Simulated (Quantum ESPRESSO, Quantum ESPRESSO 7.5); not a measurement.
**GaP, zinc blende or diamond type, strained in the (001) plane, stepped through biaxial strain in the plane**

Aim: how the results for GaP, zinc blende or diamond type, strained in the (001) plane change with biaxial strain in the plane.

Calculated with Quantum ESPRESSO 7.5; plane-wave DFT, PBE, GBRV ultrasoft pseudopotentials.

Most raw output is cut from this account.

## Step 1: The structure

Symmetry: F-43m, No. 216, cubic system. The conventional cell has a = 5.510 Å, b = 5.510 Å, c = 5.510 Å, α = 90.00°, β = 90.00°, γ = 90.00°. Nearest to Ga lie 4 P at 2.39 Å. Nearest to P lie 4 Ga at 2.39 Å. Farther neighbours are not listed.

Set-up: The cubic cell is relaxed first; each member is held at its strain in the plane while the axis along [001] relaxes. pwcond (ikind = 0) gives the complex bands along [001] at three points across. Fixed occupations.

Members -2, -1, 0, 1 and 2 took the same steps and show in the table alone.

## Step 2: Relaxing cell and ions of the reference

The bulk crystal is relaxed in cell and atoms; the members are built on its lattice constants.

ref.vc.in

```
&control
  prefix = 'ref.vc'
  outdir = './out'
  pseudo_dir = './pseudo'
  nstep = 40
  forc_conv_thr = 0.001
  calculation = 'vc-relax'
/
&system
  ibrav = 0
  nat = 4
  ntyp = 2
  ecutwfc = 50
  ecutrho = 250
  occupations = 'fixed'
/
&electrons
  conv_thr = 1e-10
  mixing_beta = 0.6
  electron_maxstep = 120
/
&ions
/
&cell
  press_conv_thr = 0.2
/
ATOMIC_SPECIES
  Ga  69.7230  ga_pbe_v1.4.uspp.F.UPF
  P   30.9738  p_pbe_v1.5.uspp.F.UPF
CELL_PARAMETERS angstrom
  3.89615836433788 0.00000000000000 0.00000000000000
  0.00000000000000 3.89615836433788 0.00000000000000
  0.00000000000000 0.00000000000000 5.51000000000000
ATOMIC_POSITIONS crystal
  Ga  0.000000000000 0.000000000000 0.000000000000
  P   0.500000000000 0.000000000000 0.250000000000
  Ga  0.500000000000 0.500000000000 0.500000000000
  P   0.000000000000 0.500000000000 0.750000000000
K_POINTS automatic
  6 6 6 0 0 0
```

Launch:

```
$ OMP_NUM_THREADS=1 mpirun -n 4 pw.x -nk 4 -in ref.vc.in > ref.vc.out
```

The job ended after 82 s (4 MPI ranks of Intel Xeon Platinum 8375C at 2.90GHz (Ice Lake), shared host; peak memory 0.47 GiB).

Step by step:

```csv
step,energy less that of the first step (eV),largest force (eV/Å),volume (Å³)
1,0.0000,0.0000,83.64
2,-0.0002,0.0000,83.52
3,-0.0003,0.0000,83.34
4,-0.0003,0.0000,83.31
5,-0.0003,0.0000,83.30
6,-0.0003,0.0000,83.31
7,-0.0003,0.0000,83.32
8,0.0000,0.0000,83.32
```

```csv
cell as run,before,after,change
a (Å),3.896,3.894,-0.1 %
b (Å),3.896,3.894,-0.1 %
c (Å),5.510,5.496,-0.3 %
volume (Å³/atom),20.91,20.83,-0.4 %
```

Final coordinates:

```xyz
4
Lattice="3.8936 0.0000 0.0000 0.0000 3.8936 0.0000 0.0000 0.0000 5.4958" Properties=species:S:1:pos:R:3 pbc="T T T"
Ga    0.0000    0.0000    0.0000
P     1.9468    0.0000    1.3739
Ga    1.9468    1.9468    2.7479
P     0.0000    1.9468    4.1218
```

 The last row is no step: it is a fresh SCF in the final cell with a new plane-wave basis, +0 meV from the row before.

Numbers from this step:

* free energy: -11726.0293 eV
* valence top, on the run's zero: 7.356 eV

## Step 3: Relaxing cell and ions, -4 %

What the set-up leaves free in this member is relaxed.

m0.relax.in

```
&control
  prefix = 'm0.relax'
  outdir = './out'
  pseudo_dir = './pseudo'
  nstep = 40
  forc_conv_thr = 0.001
  calculation = 'vc-relax'
/
&system
  ibrav = 0
  nat = 4
  ntyp = 2
  ecutwfc = 50
  ecutrho = 250
  occupations = 'fixed'
/
&electrons
  conv_thr = 1e-10
  mixing_beta = 0.6
  electron_maxstep = 120
/
&ions
/
&cell
  cell_dofree = 'z'
  press_conv_thr = 0.3
/
ATOMIC_SPECIES
  Ga  69.7230  ga_pbe_v1.4.uspp.F.UPF
  P   30.9738  p_pbe_v1.5.uspp.F.UPF
CELL_PARAMETERS angstrom
  3.73787770176000 0.00000000000000 0.00000000000000
  0.00000000000000 3.73787770176000 0.00000000000000
  0.00000000000000 0.00000000000000 5.49578715600000
ATOMIC_POSITIONS crystal
  Ga  0.000000000000 0.000000000000 0.000000000000
  P   0.500000000000 0.000000000000 0.250000002100
  Ga  0.500000000000 0.500000000000 0.500000000000
  P   0.000000000000 0.500000000000 0.749999997900
K_POINTS automatic
  6 6 6 0 0 0
```

Launch:

```
$ OMP_NUM_THREADS=1 mpirun -n 4 pw.x -nk 4 -in m0.relax.in > m0.relax.out
```

Elapsed: 65 s, on 4 MPI ranks; peak memory 0.45 GiB.

The steps of the relaxation:

```csv
step,energy less that of the first step (eV),largest force (eV/Å),volume (Å³)
1,0.0000,0.0000,76.79
2,-0.0201,0.0000,77.49
3,-0.0377,0.0000,78.54
4,-0.0414,0.0000,79.26
5,-0.0414,0.0000,79.29
6,-0.0451,0.0000,79.29
```

```csv
"conventional cell, symmetrised",before,after,change
a (Å),3.738,3.738,+0.0 %
b (Å),3.738,3.738,+0.0 %
c (Å),5.496,5.675,+3.3 %
volume (Å³/atom),19.20,19.82,+3.3 %
```

 The last row is no step: it is a fresh SCF in the final cell with a new plane-wave basis, -4 meV from the row before.

This step gave:

```
free energy                    : -11725.9031 eV
valence top, on the run's zero : 8.158 eV
```

## Step 4: SCF with pw.x, -4 %

The self-consistent run of this member.

m0.scf.in

```
&control
  prefix = 'm0.scf'
  outdir = './out'
  pseudo_dir = './pseudo'
  calculation = 'scf'
  tprnfor = .true.
/
&system
  ibrav = 0
  nat = 4
  ntyp = 2
  ecutwfc = 40
  ecutrho = 200
  occupations = 'fixed'
  nbnd = 28
/
&electrons
  conv_thr = 1e-09
  mixing_beta = 0.6
  electron_maxstep = 120
/
ATOMIC_SPECIES
  Ga  69.7230  ga_pbe_v1.4.uspp.F.UPF
  P   30.9738  p_pbe_v1.5.uspp.F.UPF
CELL_PARAMETERS angstrom
  3.73787770200000 0.00000000000000 0.00000000000000
  0.00000000000000 3.73787770200000 0.00000000000000
  0.00000000000000 0.00000000000000 5.67467466200000
ATOMIC_POSITIONS crystal
  Ga  0.000000000000 0.000000000000 0.000000000000
  P   0.500000000000 0.000000000000 0.249999998600
  Ga  0.500000000000 0.500000000000 0.500000000000
  P   0.000000000000 0.500000000000 0.750000001400
K_POINTS automatic
  6 6 6 0 0 0
```

Launch:

```
$ OMP_NUM_THREADS=1 mpirun -n 4 pw.x -nk 4 -in m0.scf.in > m0.scf.out
```

Run time: 12 s. Hardware: 4 MPI ranks; peak memory 0.37 GiB; 47 s of CPU time.

Read from the output:

```
free energy                          : -11725.8295 eV
valence top, on the run's zero       : 8.159 eV
conduction bottom, on the run's zero : 9.466 eV
gap by band count                    : 1.307 eV
```

## Step 5: Complex bands with pwcond.x, -4 %

pwcond with ikind = 0 solves for the decaying states at each energy.

m0.cbs.in

```
&inputcond
  outdir = './out'
  prefixl = 'm0.scf'
  band_file = 'm0.cbs'
  ikind = 0
  ewind = 4.0
  epsproj = 1e-05
  nz1 = 7
  energy0 = 3.5
  denergy = -0.1
/
3
  0.00000000 0.00000000 1.00000000
  0.50000000 0.00000000 1.00000000
  0.50000000 0.50000000 1.00000000
46
```

Launch:

```
$ OMP_NUM_THREADS=1 mpirun -n 4 pwcond.x -in m0.cbs.in > m0.cbs.out
```

Elapsed: 2.5 min, on 4 MPI ranks; peak memory 0.34 GiB.

K across = (0, 0) in the cell's reciprocal vectors; values within 0.0025 1/Å of each other count once, columns are sorted by size at each energy, a dash where no further value was kept. Table of Im kz of the slowest decaying states by energy, zero at the highest filled level of the SCF mesh:

```csv
energy (eV),decay 1 (Å⁻¹),decay 2 (Å⁻¹),decay 3 (Å⁻¹)
-1.00,0.862,1.66,1.99
-0.80,0.831,1.64,1.97
-0.60,0.799,1.63,1.95
-0.40,0.041,0.766,1.62
-0.10,0.095,0.714,1.60
0.00,0.007,0.105,0.695
0.10,0.096,0.113,0.676
0.30,0.123,0.159,0.637
0.50,0.129,0.196,0.596
0.70,0.131,0.222,0.551
0.90,0.129,0.24,0.502
1.10,0.122,0.253,0.447
1.40,0.101,0.265,0.349
1.60,0.075,0.261,0.268
1.80,0.005,0.09,0.268
2.00,0.105,0.265,1.45
2.20,0.259,1.44,1.65
2.40,0.25,1.42,1.63
2.60,0.238,1.41,1.60
2.90,0.212,1.38,1.57
3.10,0.019,0.189,1.37
3.30,0.039,0.16,1.35
3.50,0.118,1.34,1.50
```

K across = (1/2, 0) in the cell's reciprocal vectors; values within 0.0025 1/Å of each other count once, columns are sorted by size at each energy, a dash where no further value was kept. Im kz of the slowest decaying states against energy, zero at the highest filled level of the SCF mesh:

```csv
energy (eV),decay 1 (Å⁻¹),decay 2 (Å⁻¹),decay 3 (Å⁻¹)
-1.00,0.145,1.17,2.00
-0.80,0.16,0.44,1.14
-0.60,0.17,0.54,1.12
-0.40,0.176,0.592,1.09
-0.10,0.18,0.634,1.06
0.00,0.18,0.643,1.04
0.10,0.178,0.65,1.03
0.30,0.174,0.659,1.00
0.50,0.166,0.664,0.978
0.70,0.155,0.665,0.95
0.90,0.139,0.663,0.922
1.10,0.116,0.659,0.894
1.40,0.051,0.648,0.849
1.60,0.639,0.818,1.80
1.80,0.627,0.786,1.79
2.00,0.615,0.752,1.77
2.20,0.6,0.716,1.75
2.40,0.584,0.679,1.74
2.60,0.566,0.638,1.72
2.90,0.535,0.57,1.70
3.10,0.513,0.517,1.68
3.30,0.454,0.488,1.66
3.50,0.071,0.367,0.46
```

K across = (1/2, 1/2) in the cell's reciprocal vectors; values within 0.0025 1/Å of each other count once, columns are sorted by size at each energy, a dash where no further value was kept. Table of Im kz of the slowest decaying states by energy, zero at the highest filled level of the SCF mesh:

```csv
energy (eV),decay 1 (Å⁻¹),decay 2 (Å⁻¹),decay 3 (Å⁻¹)
-1.00,0.312,1.89,2.07
-0.90,0.31,1.88,2.06
-0.80,0.308,1.88,2.06
-0.60,0.301,1.87,2.05
-0.50,0.297,0.3,1.86
-0.40,0.292,0.295,1.86
-0.30,0.286,0.291,1.85
-0.10,0.274,0.28,1.84
0.00,0.267,0.274,1.84
0.10,0.259,0.267,1.83
0.20,0.25,0.259,1.83
0.30,0.241,0.251,1.82
0.50,0.219,0.232,1.81
0.60,0.207,0.221,1.81
0.70,0.193,0.209,1.80
0.80,0.178,0.196,1.80
0.90,0.161,0.182,1.79
1.10,0.116,0.146,1.78
1.20,0.084,0.124,1.78
1.30,0.021,0.095,1.77
1.40,0.05,1.76,1.92
1.60,1.75,1.91,2.03
1.70,1.75,1.91,2.02
1.80,1.74,1.90,2.01
1.90,1.74,1.89,2.00
2.00,1.73,1.89,1.99
2.20,1.72,1.87,1.97
2.30,1.72,1.86,1.96
2.40,1.71,1.86,1.95
2.50,1.70,1.85,1.94
2.60,1.70,1.84,1.94
2.80,1.69,1.83,1.92
2.90,1.68,1.82,1.91
3.00,1.67,1.82,1.90
3.10,1.67,1.81,1.89
3.30,1.66,1.80,1.87
3.40,1.65,1.79,1.86
3.50,1.64,1.78,1.85
```

## Step 6: Variable-cell relaxation, -3 %

m1.relax.in

```
&control
  prefix = 'm1.relax'
  outdir = './out'
  pseudo_dir = './pseudo'
  nstep = 40
  forc_conv_thr = 0.001
  calculation = 'vc-relax'
/
&system
  ibrav = 0
  nat = 4
  ntyp = 2
  ecutwfc = 50
  ecutrho = 250
  occupations = 'fixed'
/
&electrons
  conv_thr = 1e-10
  mixing_beta = 0.6
  electron_maxstep = 120
/
&ions
/
&cell
  cell_dofree = 'z'
  press_conv_thr = 0.3
/
ATOMIC_SPECIES
  Ga  69.7230  ga_pbe_v1.4.uspp.F.UPF
  P   30.9738  p_pbe_v1.5.uspp.F.UPF
CELL_PARAMETERS angstrom
  3.77681392782000 0.00000000000000 0.00000000000000
  0.00000000000000 3.77681392782000 0.00000000000000
  0.00000000000000 0.00000000000000 5.49578715600000
ATOMIC_POSITIONS crystal
  Ga  0.000000000000 0.000000000000 0.000000000000
  P   0.500000000000 0.000000000000 0.250000002100
  Ga  0.500000000000 0.500000000000 0.500000000000
  P   0.000000000000 0.500000000000 0.749999997900
K_POINTS automatic
  6 6 6 0 0 0
```

Launch:

```
$ OMP_NUM_THREADS=1 mpirun -n 4 pw.x -nk 4 -in m1.relax.in > m1.relax.out
```

Run time: 69 s. Hardware: 4 MPI ranks; peak memory 0.45 GiB; 4.6 min of CPU time.

Relaxation path:

```csv
step,energy less that of the first step (eV),largest force (eV/Å),volume (Å³)
1,0.0000,0.0000,78.39
2,-0.0104,0.0000,78.90
3,-0.0199,0.0000,79.66
4,-0.0225,0.0000,80.30
5,-0.0225,0.0000,80.31
6,-0.0252,0.0000,80.31
```

```csv
"conventional cell, symmetrised",before,after,change
a (Å),3.777,3.777,+0.0 %
b (Å),3.777,3.777,+0.0 %
c (Å),5.496,5.630,+2.4 %
volume (Å³/atom),19.60,20.08,+2.4 %
```

 The last row is no step: it is a fresh SCF in the final cell with a new plane-wave basis, -3 meV from the row before.

Read from the output:

- free energy: -11725.9590 eV
- valence top, on the run's zero: 7.941 eV

## Step 7: Self-consistent run, -3 %

m1.scf.in

```
&control
  prefix = 'm1.scf'
  outdir = './out'
  pseudo_dir = './pseudo'
  calculation = 'scf'
  tprnfor = .true.
/
&system
  ibrav = 0
  nat = 4
  ntyp = 2
  ecutwfc = 40
  ecutrho = 200
  occupations = 'fixed'
  nbnd = 28
/
&electrons
  conv_thr = 1e-09
  mixing_beta = 0.6
  electron_maxstep = 120
/
ATOMIC_SPECIES
  Ga  69.7230  ga_pbe_v1.4.uspp.F.UPF
  P   30.9738  p_pbe_v1.5.uspp.F.UPF
CELL_PARAMETERS angstrom
  3.77681392800000 0.00000000000000 0.00000000000000
  0.00000000000000 3.77681392800000 0.00000000000000
  0.00000000000000 0.00000000000000 5.63030780400000
ATOMIC_POSITIONS crystal
  Ga  0.000000000000 0.000000000000 0.000000000000
  P   0.500000000000 0.000000000000 0.249999998300
  Ga  0.500000000000 0.500000000000 0.500000000000
  P   0.000000000000 0.500000000000 0.750000001700
K_POINTS automatic
  6 6 6 0 0 0
```

Launch:

```
$ OMP_NUM_THREADS=1 mpirun -n 4 pw.x -nk 4 -in m1.scf.in > m1.scf.out
```

Elapsed: 12 s, on 4 MPI ranks; peak memory 0.37 GiB.

Read from the output:

| Quantity | Value |
| --- | --- |
| free energy | -11725.8855 eV |
| valence top, on the run's zero | 7.942 eV |
| conduction bottom, on the run's zero | 9.359 eV |
| gap by band count | 1.417 eV |

## Step 8: Complex bands with pwcond.x, -3 %

m1.cbs.in is the input of step 5 with these lines changed:

```diff
@@ -2,4 +2,4 @@
   outdir = './out'
-  prefixl = 'm0.scf'
-  band_file = 'm0.cbs'
+  prefixl = 'm1.scf'
+  band_file = 'm1.cbs'
   ikind = 0
```

Launch:

```
$ OMP_NUM_THREADS=1 mpirun -n 4 pwcond.x -in m1.cbs.in > m1.cbs.out
```

The job ended after 1.8 min (4 MPI ranks; peak memory 0.3 GiB; 7.1 min of CPU time).

K across = (0, 0) in the cell's reciprocal vectors; values within 0.0025 1/Å of each other count once, columns are sorted by size at each energy, a dash where no further value was kept. The Im kz of the slowest decaying states by energy, zero at the highest filled level of the SCF mesh:

```csv
energy (eV),decay 1 (Å⁻¹),decay 2 (Å⁻¹),decay 3 (Å⁻¹)
-1.00,0.847,1.64,1.97
-0.80,0.816,1.62,1.94
-0.60,0.783,1.61,1.92
-0.40,0.75,1.60,1.90
-0.10,0.077,0.698,1.58
0.00,0.007,0.09,0.679
0.10,0.097,0.1,0.66
0.30,0.114,0.16,0.621
0.50,0.121,0.198,0.579
0.70,0.124,0.225,0.533
0.90,0.122,0.243,0.483
1.10,0.116,0.257,0.428
1.40,0.094,0.269,0.325
1.60,0.066,0.23,0.272
1.80,0.054,0.273,1.44
2.00,0.067,0.27,1.43
2.20,0.264,1.41,1.62
2.40,0.256,1.40,1.60
2.60,0.244,1.38,1.58
2.90,0.22,1.36,1.55
3.10,0.034,0.198,1.34
3.30,0.043,0.169,1.33
3.50,0.13,1.31,1.48
```

## Step 9: Variable-cell relaxation, 3 %

m7.relax.in

```
&control
  prefix = 'm7.relax'
  outdir = './out'
  pseudo_dir = './pseudo'
  nstep = 40
  forc_conv_thr = 0.001
  calculation = 'vc-relax'
/
&system
  ibrav = 0
  nat = 4
  ntyp = 2
  ecutwfc = 50
  ecutrho = 250
  occupations = 'fixed'
/
&electrons
  conv_thr = 1e-10
  mixing_beta = 0.6
  electron_maxstep = 120
/
&ions
/
&cell
  cell_dofree = 'z'
  press_conv_thr = 0.3
/
ATOMIC_SPECIES
  Ga  69.7230  ga_pbe_v1.4.uspp.F.UPF
  P   30.9738  p_pbe_v1.5.uspp.F.UPF
CELL_PARAMETERS angstrom
  4.01043128418000 0.00000000000000 0.00000000000000
  0.00000000000000 4.01043128418000 0.00000000000000
  0.00000000000000 0.00000000000000 5.49578715600000
ATOMIC_POSITIONS crystal
  Ga  0.000000000000 0.000000000000 0.000000000000
  P   0.500000000000 0.000000000000 0.250000002100
  Ga  0.500000000000 0.500000000000 0.500000000000
  P   0.000000000000 0.500000000000 0.749999997900
K_POINTS automatic
  6 6 6 0 0 0
```

Launch:

```
$ OMP_NUM_THREADS=1 mpirun -n 4 pw.x -nk 4 -in m7.relax.in > m7.relax.out
```

It took 89 s on 4 MPI ranks; peak memory 0.47 GiB; 5.9 min of CPU time.

Relaxation path:

```csv
step,energy less that of the first step (eV),largest force (eV/Å),volume (Å³)
1,0.0000,0.0000,88.39
2,-0.0061,0.0000,87.99
3,-0.0114,0.0000,87.55
4,-0.0167,0.0000,86.89
5,-0.0187,0.0000,86.15
6,-0.0187,0.0000,86.16
7,-0.0170,0.0000,86.16
```

```csv
"conventional cell, symmetrised",before,after,change
a (Å),4.010,4.010,-0.0 %
b (Å),4.010,4.010,-0.0 %
c (Å),5.496,5.357,-2.5 %
volume (Å³/atom),22.10,21.54,-2.5 %
```

Final coordinates:

```xyz
4
Lattice="4.0104 0.0000 0.0000 0.0000 4.0104 0.0000 0.0000 0.0000 5.3571" Properties=species:S:1:pos:R:3 pbc="T T T"
Ga    0.0000    0.0000    0.0000
P     2.0052    0.0000    1.3393
Ga    2.0052    2.0052    2.6785
P     0.0000    2.0052    4.0178
```

 The last row is no step: it is a fresh SCF in the final cell with a new plane-wave basis, +2 meV from the row before.

Numbers from this step:

```
free energy                    : -11725.9736 eV
valence top, on the run's zero : 7.111 eV
```

## Step 10: Ground state, 3 %

m7.scf.in

```
&control
  prefix = 'm7.scf'
  outdir = './out'
  pseudo_dir = './pseudo'
  calculation = 'scf'
  tprnfor = .true.
/
&system
  ibrav = 0
  nat = 4
  ntyp = 2
  ecutwfc = 40
  ecutrho = 200
  occupations = 'fixed'
  nbnd = 28
/
&electrons
  conv_thr = 1e-09
  mixing_beta = 0.6
  electron_maxstep = 120
/
ATOMIC_SPECIES
  Ga  69.7230  ga_pbe_v1.4.uspp.F.UPF
  P   30.9738  p_pbe_v1.5.uspp.F.UPF
CELL_PARAMETERS angstrom
  4.01043128400000 0.00000000000000 0.00000000000000
  0.00000000000000 4.01043128400000 0.00000000000000
  0.00000000000000 0.00000000000000 5.35708008800000
ATOMIC_POSITIONS crystal
  Ga  0.000000000000 0.000000000000 0.000000000000
  P   0.500000000000 0.000000000000 0.249999999900
  Ga  0.500000000000 0.500000000000 0.500000000000
  P   0.000000000000 0.500000000000 0.750000000100
K_POINTS automatic
  6 6 6 0 0 0
```

Launch:

```
$ OMP_NUM_THREADS=1 mpirun -n 4 pw.x -nk 4 -in m7.scf.in > m7.scf.out
```

Run time: 12 s. Hardware: 4 MPI ranks; peak memory 0.38 GiB.

This step gave:

```
free energy                          : -11725.9002 eV
conduction bottom, on the run's zero : 8.220 eV
gap by band count                    : 1.109 eV
```

## Step 11: Complex bands with pwcond.x, 3 %

m7.cbs.in is the input of step 8 with these lines changed:

```diff
@@ -2,4 +2,4 @@
   outdir = './out'
-  prefixl = 'm1.scf'
-  band_file = 'm1.cbs'
+  prefixl = 'm7.scf'
+  band_file = 'm7.cbs'
   ikind = 0
```

Launch:

```
$ OMP_NUM_THREADS=1 mpirun -n 4 pwcond.x -in m7.cbs.in > m7.cbs.out
```

The job ended after 3 min (4 MPI ranks; peak memory 0.36 GiB; 12 min of CPU time).

The run finished, but its numbers are not taken as the system's. The fault: open channels inside the gap, a failure of the reduced basis.

(Continued in part 2 of 2.)

[Logs are printed without paths, hosts, clocks, repeated set-up lines and the standing remarks that a program may print on its own settings, such as how far it seeks lower states.]

[Hosts, paths, dates, database ids (printed as entryN), source tags and the programs' standing remarks are cut or masked in the printed files.]

[Maps of the electrostatic potential energy from the unnamed code leave out the sawtooth potential of an applied field or a dipole correction, so their vacuum need not be flat; planar profiles and work functions include it.]
